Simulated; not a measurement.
# Bi2C3N6 (R32): band gap by G0W0 on HSE06

How far does one-shot GW move the HSE06 gap of Bi2C3N6 (R32)?

Program: the unnamed code. Level of theory: HSE06, then G0W0 on it, plane waves, PAW. Results are calculated unless marked as measured.

**1. Starting point**

The structure is trigonal, space group R32 (No. 155). The conventional cell has a = 6.768 Å, b = 6.768 Å, c = 15.282 Å, α = 90.00°, β = 90.00°, γ = 120.00°. Nearest to Bi lie 6 N at 2.45 to 2.49 Å. Nearest to C lie 2 N at 1.23 Å. Nearest to N lie 1 C at 1.23 Å and 2 Bi at 2.45 to 2.49 Å. Farther neighbours and most contacts between anions are not listed.

The cell and positions are those that the Materials Project relaxed with its own functionals (PBE, PBE+U or r2SCAN), kept fixed. Spin-orbit coupling is left out unless a step names it.

The logs state that the PAW files were generated under PBE.

**2. HSE06 levels on the mesh and at listed points**

HSE06 mixes in a quarter of exact exchange at short range.

This step: DFT, HSE06, plane waves, PAW; PAW set soft_1.

The input, input.yaml:

```yaml
crystal:
  lattice:
    - [3.3842464878, 1.9538956208, 5.0940350304]
    - [-3.3842464878, 1.9538956208, 5.0940350304]
    - [0.0, -3.9077912415, 5.0940350304]
  atoms:
    - { symbol: Bi, position: [0.17491781, 0.17491781, 0.17491781] }
    - { symbol: Bi, position: [0.82508219, 0.82508219, 0.82508219] }
    - { symbol: C, position: [0.0, 0.72460066, 0.27539934] }
    - { symbol: C, position: [0.72460066, 0.27539934, 0.0] }
    - { symbol: C, position: [0.27539934, 0.0, 0.72460066] }
    - { symbol: "N", position: [0.38835078, 0.99201894, 0.84259242] }
    - { symbol: "N", position: [0.99201894, 0.84259242, 0.38835078] }
    - { symbol: "N", position: [0.84259242, 0.38835078, 0.99201894] }
    - { symbol: "N", position: [0.15740758, 0.00798106, 0.61164922] }
    - { symbol: "N", position: [0.61164922, 0.15740758, 0.00798106] }
    - { symbol: "N", position: [0.00798106, 0.61164922, 0.15740758] }
kpoints:
  mp_grid: { grid: [4, 4, 4] }
  band_path:
    path:
      - [0.0, 0.0, 0.0]
      - [0.5, 0.5, 0.5]
      - [0.73525172, 0.26474828, 0.5]
      - [0.5, -0.26474828, 0.26474828]
      - [0.5, 0.0, 0.0]
      - [0.38237414, -0.38237414, 0.0]
      - [0.61762586, 0.0, 0.38237414]
      - [0.5, 0.0, 0.5]
      - [0.3, 0.3, 0.3]
      - [0.35, 0.35, 0.35]
    npoints: 1
hamiltonian:
  xc: hse06
  pseudopotentials: { kind: paw, paw: { folder: soft_1 } }
scf:
  occupations: { method: fixed }
  n_extra_bands: 7
output:
  eigenvalues: true
```

On the command line:

```sh
$ dft run input.yaml --threads 2 --pin off --max-ram 92160MiB --backend cuda --events-out ev --progress --plain --runs-dir out --devices 1 --max-vram 13GiB
```

Numbers of over 12 decimals in the logs are rounded to 6 here.

The log of the run:

```text
scf.n_extra_bands = 7 over 36 filled bands (N_el = 72.0): the run solves 43 bands
GPUs: using 1 of 1 available (devices: 1).
Engine: dft, x86_64-unknown-linux-gnu
Pseudopotentials: kind: paw
Pseudopotential: Bi, paw, valence charge 15, recommended cutoff 420 eV (normal), soft_1/Bi.paw
Pseudopotential: C, paw, valence charge 4, recommended cutoff 420 eV (normal), soft_1/C.paw
Pseudopotential: N, paw, valence charge 5, recommended cutoff 420 eV (normal), soft_1/N.paw
Functional definition: HSE06
  parameter a = 0.25
  parameter omega = 0.11/bohr
  exchange = pbe_x - a*pbe_x_sr(omega) + a*exact_x_sr(omega)
  correlation = pbe_c
davidson cushion auto → on  (no smearing: the cushion is to keep the highest requested band from converging to the state above it; pin scf.eigensolver.cushion to override)
device memory: the entry about to start is reckoned to put 2.2 GiB on a device that reports 49.3 GiB free (of which the cap on the GPU budget leaves the run 13.0 GiB)
GPU FFT provider: cuFFT
GPU libraries: cuBLAS 13.8.2, cuFFT 12.4.0, cuSOLVER 12.3.4
Crystal: 11 atoms, lattice volume = 202.105 Å³
Basis set: ecut = 420 eV, 3959 PW (Γ)
Bands: 43, of which v1, the nominal top of the filled ones, is band 36 counted from 1 (35 counted from 0)
Symmetry: 6 space group operations
Space group: R32 (ITA 155), of the structure as read, at distance tolerance 5.9e-5 Å
k-points: 13 of 64 (time reversal used)
Non-local potential: Bi, projectors of the file, l = 0: 2, l = 1: 2, l = 2: 2, l = 3: 1
Non-local potential: C, projectors of the file, l = 0: 2, l = 1: 2, l = 2: 1
Non-local potential: N, projectors of the file, l = 0: 2, l = 1: 2, l = 2: 1
PAW form: soft (Blöchl's): semilocal exchange-correlation on the pseudo side does not see the compensation charge
PAW frozen core: Bi, regenerated for the run's functional, and the local potential with it (the file was generated under x = pbe(κ = 0.804, μ = 0.219515), c = pbe(β = 0.066725))
PAW frozen core: C, regenerated for the run's functional, and the local potential with it (the file was generated under x = pbe(κ = 0.804, μ = 0.219515), c = pbe(β = 0.066725))
PAW frozen core: N, regenerated for the run's functional, and the local potential with it (the file was generated under x = pbe(κ = 0.804, μ = 0.219515), c = pbe(β = 0.066725))
PAW one-centre angular grid: Bi, 590 points (default); XC on 64 Gauss nodes
PAW one-centre angular grid: C, 110 points (default); XC on 64 Gauss nodes
PAW one-centre angular grid: N, 110 points (default); XC on 64 Gauss nodes
Initial density: superposition of atomic densities (chi_scale 0.1, normalization cell, long waves kept (reshape's long-wave potential 0.07 eV rms))
Initial wavefunctions: pseudopotential atomic-orbital guess
GPU buffer pool allocated for 91125 grid points (all kernels)
GPU transforms: local potential and band sums: pruned to the plane-wave sphere, on 45×45×45
Functional: x = pbe(κ = 0.804, μ = 0.219515), c = pbe(β = 0.066725), warm-up for x = pbe(κ = 0.804, μ = 0.219515) + 0.25 (exact − pbe) at short range (hse, ω = 0.207870 Å⁻¹), c = pbe(β = 0.066725); HSE06 as pw.x's `hse` composes it (authors' and Libxc's form: `xc: wpbeh`)
SCF iter   1: F=—  HF=-27857.630637 eV  |F-HF|=—  |Δ(HF+E_count)|=         —  Δρ=9.21e-2  dr2=1.83e1  ethr=1.00e-1  ⟨swp⟩=4.0  Hψ=1855  notcnv=0
preconditioner: auto → none  [insulator: Δε(μ)=2.659 eV  Ē_g=16.159 eV  n_scr=50 (ndim 8)  ℏωp=22.2 eV  f_vac=0.173]
SCF iter   2: F=—  HF=-27853.247298 eV  |F-HF|=—  |Δ(HF+E_count)|=    4.38e0  Δρ=5.57e-2  dr2=4.49e0  ethr=2.54e-2  ⟨swp⟩=4.8  Hψ=1607  notcnv=0  defer=11
iter 3 solved again at ethr=5.32e-4 eV; its pass at ethr=6.24e-3 eV (dr2=3.83e-1 eV) is discarded
SCF iter   3: F=—  HF=-27852.212724 eV  |F-HF|=—  |Δ(HF+E_count)|=    1.03e0  Δρ=1.80e-2  dr2=3.87e-1  ethr=5.32e-4  ⟨swp⟩=3.0  Hψ=2710  notcnv=0
SCF iter   4: F=—  HF=-27852.180260 eV  |F-HF|=—  |Δ(HF+E_count)|=   3.25e-2  Δρ=5.68e-3  dr2=4.45e-2  ethr=5.32e-4  ⟨swp⟩=3.1  Hψ=1257  notcnv=0
SCF iter   5: F=—  HF=-27852.179679 eV  |F-HF|=—  |Δ(HF+E_count)|=   5.81e-4  Δρ=1.66e-3  dr2=5.99e-3  ethr=6.18e-5  ⟨swp⟩=3.9  Hψ=1633  notcnv=0  defer=3
SCF iter   6: F=-27852.179017 eV  HF=-27852.178945 eV  |F-HF|=7.20e-5  |Δ(HF+E_count)|=   7.34e-4  Δρ=3.12e-4  dr2=1.09e-4  ethr=8.32e-6  ⟨swp⟩=3.0  Hψ=1329  notcnv=0
SCF 1 stopped early in 6 iterations: F = -27852.179017 eV  dr2 = 1.09e-4
  greatest PAW one-centre occupation: 0.990 electrons in one spin orbital (limit 2), on the Bi atom at site 1 (counted from 0), in its partial waves of l = 2
device memory: the entry about to start is reckoned to put 2.8 GiB (of the 2.9 GiB reckoned in all, the device holds 0.1 GiB already) on a device that reports 48.6 GiB free (of which the cap on the GPU budget leaves the run 13.0 GiB)
GPU FFT provider: cuFFT
GPU libraries: cuBLAS 13.8.2, cuFFT 12.4.0, cuSOLVER 12.3.4
Initial density: handed on by an earlier stage of this run
Initial wavefunctions: those handed on with the density
GPU buffer pool allocated for 91125 grid points (all kernels)
GPU transforms: local potential and band sums: pruned to the plane-wave sphere, on 45×45×45
Functional: x = pbe(κ = 0.804, μ = 0.219515) + 0.25 (exact − pbe) at short range (hse, ω = 0.207870 Å⁻¹), c = pbe(β = 0.066725); HSE06 as pw.x's `hse` composes it (authors' and Libxc's form: `xc: wpbeh`)
Exchange kernel: α = 0.2500, screened, ω = 0.2079 Å⁻¹, Wigner–Seitz truncation, v(0) = 1046.8591 eV·Å³, q-mesh 4×4×4, nearest image of the exchange supercell L = 25.68 Å, pair-density grid 27×27×27, without the augmentation charges, whose exchange is taken in its separable form by FFT convolution over the k-point mesh (sized by the pseudopotential files, 40×40×40 at the most), smooth part of the exact exchange by density-matrix convolution in up to 5.96 GiB of GPU memory as planned if the GPU has room (build and FFT work areas not counted)
Frozen-core exchange: fock
SCF iter   1: F=—  HF=-27857.439761 eV  |F-HF|=—  |Δ(HF+E_count)|=         —  Δρ=7.79e-3  dr2=1.00e-1  ethr=1.51e-6  ⟨swp⟩=9.2  Hψ=3247  notcnv=0
preconditioner: auto → none  [insulator: Δε(μ)=2.261 eV  Ē_g=17.523 eV  n_scr=50 (ndim 8)  ℏωp=22.2 eV  f_vac=0.241]
SCF iter   2: F=—  HF=-27857.404922 eV  |F-HF|=—  |Δ(HF+E_count)|=   3.48e-2  Δρ=1.87e-3  dr2=8.80e-3  ethr=1.51e-6  ⟨swp⟩=5.0  Hψ=2302  notcnv=0
SCF iter   3: F=—  HF=-27857.433535 eV  |F-HF|=—  |Δ(HF+E_count)|=   2.86e-2  Δρ=1.41e-3  dr2=4.51e-3  ethr=1.51e-6  ⟨swp⟩=4.9  Hψ=2117  notcnv=0
SCF iter   4: F=—  HF=-27857.432204 eV  |F-HF|=—  |Δ(HF+E_count)|=   1.33e-3  Δρ=2.83e-4  dr2=3.26e-4  ethr=1.51e-6  ⟨swp⟩=4.0  Hψ=1872  notcnv=0
SCF iter   5: F=—  HF=-27857.432541 eV  |F-HF|=—  |Δ(HF+E_count)|=   3.37e-4  Δρ=1.67e-4  dr2=3.68e-5  ethr=4.05e-7  ⟨swp⟩=5.2  Hψ=1711  notcnv=0
SCF iter   6: F=-27857.432531 eV  HF=-27857.432532 eV  |F-HF|=7.64e-7  |Δ(HF+E_count)|=   8.80e-6  Δρ=5.42e-5  dr2=5.64e-6  ethr=4.65e-8  ⟨swp⟩=2.2  Hψ=1239  notcnv=0
SCF 2 stopped early in 6 iterations: F = -27857.432531 eV  dr2 = 5.64e-6
  greatest PAW one-centre occupation: 0.990 electrons in one spin orbital (limit 2), on the Bi atom at site 0 (counted from 0), in its partial waves of l = 2
hybrid outer 1: dexx = +3.437e-2 eV, tail = 8.87e-5 eV
GPU FFT provider: cuFFT
GPU libraries: cuBLAS 13.8.2, cuFFT 12.4.0, cuSOLVER 12.3.4
GPU buffer pool allocated for 91125 grid points (all kernels)
GPU transforms: local potential and band sums: pruned to the plane-wave sphere, on 45×45×45
Exchange kernel: α = 0.2500, screened, ω = 0.2079 Å⁻¹, Wigner–Seitz truncation, v(0) = 1046.8591 eV·Å³, q-mesh 4×4×4, nearest image of the exchange supercell L = 25.68 Å, pair-density grid 27×27×27, without the augmentation charges, whose exchange is taken in its separable form by FFT convolution over the k-point mesh (sized by the pseudopotential files, 40×40×40 at the most), smooth part of the exact exchange by density-matrix convolution in up to 5.96 GiB of GPU memory as planned if the GPU has room (build and FFT work areas not counted)
Frozen-core exchange: fock
SCF iter   1: F=—  HF=-27857.432179 eV  |F-HF|=—  |Δ(HF+E_count)|=         —  Δρ=7.20e-5  dr2=1.55e-5  ethr=6.16e-7  ⟨swp⟩=5.2  Hψ=1312  notcnv=0
preconditioner: auto → none  [insulator: Δε(μ)=2.231 eV  Ē_g=17.533 eV  n_scr=50 (ndim 8)  ℏωp=22.2 eV  f_vac=0.243]
iter 2 solved again at ethr=3.41e-10 eV; its pass at ethr=2.03e-8 eV (dr2=2.45e-7 eV) is discarded
SCF iter   2: F=—  HF=-27857.432175 eV  |F-HF|=—  |Δ(HF+E_count)|=   4.04e-6  Δρ=2.02e-5  dr2=4.12e-7  ethr=3.41e-10  ⟨swp⟩=3.9  Hψ=3066  notcnv=0
SCF iter   3: F=-27857.432177 eV  HF=-27857.432177 eV  |F-HF|=5.35e-8  |Δ(HF+E_count)|=   1.35e-6  Δρ=6.91e-6  dr2=7.58e-8  ethr=3.41e-10  ⟨swp⟩=6.5  Hψ=2009  notcnv=0  defer=8
SCF 3 converged in 3 iterations: F = -27857.432177 eV  dr2 = 7.58e-8
hybrid outer 2: dexx = +1.698e-6 eV, tail = 1.88e-7 eV, Δε = 1.59e-3 eV (about 8.54e-5 eV left of the loop's levels)
device memory: the entry about to start is reckoned to put 1.2 GiB on a device that reports 40.6 GiB free (of which the cap on the GPU budget leaves the run 13.0 GiB)
NSCF: frozen V_eff on 10 k-points
hybrid SCF converged: 2 outer / 9 inner (+6 warm-up), last move |dexx| = 1.70e-6 eV, tail = 1.88e-7 eV
Stability not checked: this state was not tested for a lower state beside it, because the functional holds exact exchange (a hybrid, or Hartree-Fock), whose exchange loop this test does not read (fock_operator; see scf.lower_state_search)
Free energy (F): -27857.432177 eV
Frozen-core exchange: fock
Harris-Foulkes:  -27857.432177 eV  (|F-HF|=5.35e-8)
Internal energy: -27857.432177 eV  (E = F + TS)
E sigma→0 (E₀):  -27857.432177 eV
Fermi energy:    3.734608 eV
--- Per-component energies (eV) ---
  E_band       = -673.199619
  E_kinetic    = 1518.938910
  E_local      = -6253.209247  (includes V_loc(G=0)·N_el)
  E_nonlocal   = 1097.929403
  E_hartree    = 2340.236840
  E_xc         = -639.302641
  E_vxc        = -700.668027  (∫ρ·V_xc dr)
  E_exx        = -175.739169  (= α·E_x^exact, valence–valence)
  E_paw        = -22371.943225  (= ΣΔE_a)
  E_vpaw       = -665.192426  (= ΣTr[D̂ρ^β])
  E_aug_tail   = 0.005752  (compensation charges beyond the density's cutoff)
  E_ewald      = -3374.466889
  E_core_change = 0.118088  (= ΣΔE_core)
  E_smearing   = -0.000000  (= −TS)
  E_closure    = -0.000000  (closes the sum)
  Σ components = -27857.432177   (vs F -27857.432177, Δ=0.00e0)
--- Band table (eV; the first three rows and the last of 13) ---
  k-point 0: bands = [... 32 lower, 1.5477, 2.6971, 2.6971, 3.7346, 7.5424, 7.6607, 7.6607, 8.1221, ... 3 higher]
  k-point 1: bands = [... 32 lower, 1.7358, 2.3323, 2.6056, 3.4426, 7.0557, 7.5596, 7.9957, 8.1815, ... 3 higher]
  k-point 2: bands = [... 32 lower, 1.8019, 2.2991, 2.6484, 2.7671, 7.0158, 7.2387, 7.7298, 8.1914, ... 3 higher]
  k-point 12: bands = [... 32 lower, 1.4367, 2.2366, 2.2366, 3.2729, 6.5689, 6.5689, 7.0543, 8.3962, ... 3 higher]
```

Run time: 68 s. Hardware: 1 × NVIDIA H100 80GB HBM3 (shared by 6 runs) with 2 threads of AMD EPYC 7R13 (Zen 3), shared host; peak memory 1.5 GiB; 1.8 min of CPU time.

Reading the cycles: dr2 is the Hartree energy of the density residual (eV), the measure of convergence; HF is the Harris–Foulkes estimate of the energy, which meets the free energy F at convergence.

This step gave:

```yaml
gap: 2.103 eV
valence_top_at: Γ
conduction_bottom_at: k = (0.300, 0.300, 0.300)
least_direct_gap: 2.654 eV
exact_exchange_fraction: 0.25
```

Over mesh and listed points the gap is 2.103 eV, from k = Γ to k = (0.300, 0.300, 0.300). The least direct gap found is 2.654 eV, at k = (0.350, 0.350, 0.350). On the 4×4×4 mesh alone the same run gives 2.232 eV, so that mesh misses an edge of HSE06: 2.232 − 2.103 = +0.129 eV.

(Part 1 of 2 ends here.)

[Paths, hosts, dates, memory and timing lines, banners, echoed tables and standing remarks are left out of the program output.]

[Logs are printed without paths, hosts, clocks, repeated set-up lines and the standing remarks that a program may print on its own settings, such as how far it seeks lower states.]

[Runs of the session that timed out or met a known fault of the program may be left out.]

[Cells called generated may have been cut or substituted from an entry of the Crystallography Open Database or the Materials Project.]

[Hosts, paths, dates, database ids (printed as entryN), source tags and the programs' standing remarks are cut or masked in the printed files.]

[Where an RPA ε∞ is given, it is that of the G0W0 mesh and is not shown converged in it. Names of k-points follow the symmetry that the program found, which can be lower than the space group named. Band edges on a path are those of the sampled points; other points can move an edge, and change direct to indirect where valleys lie close.]

[Hybrid gaps are those of their k-mesh and are not shown converged in it.]
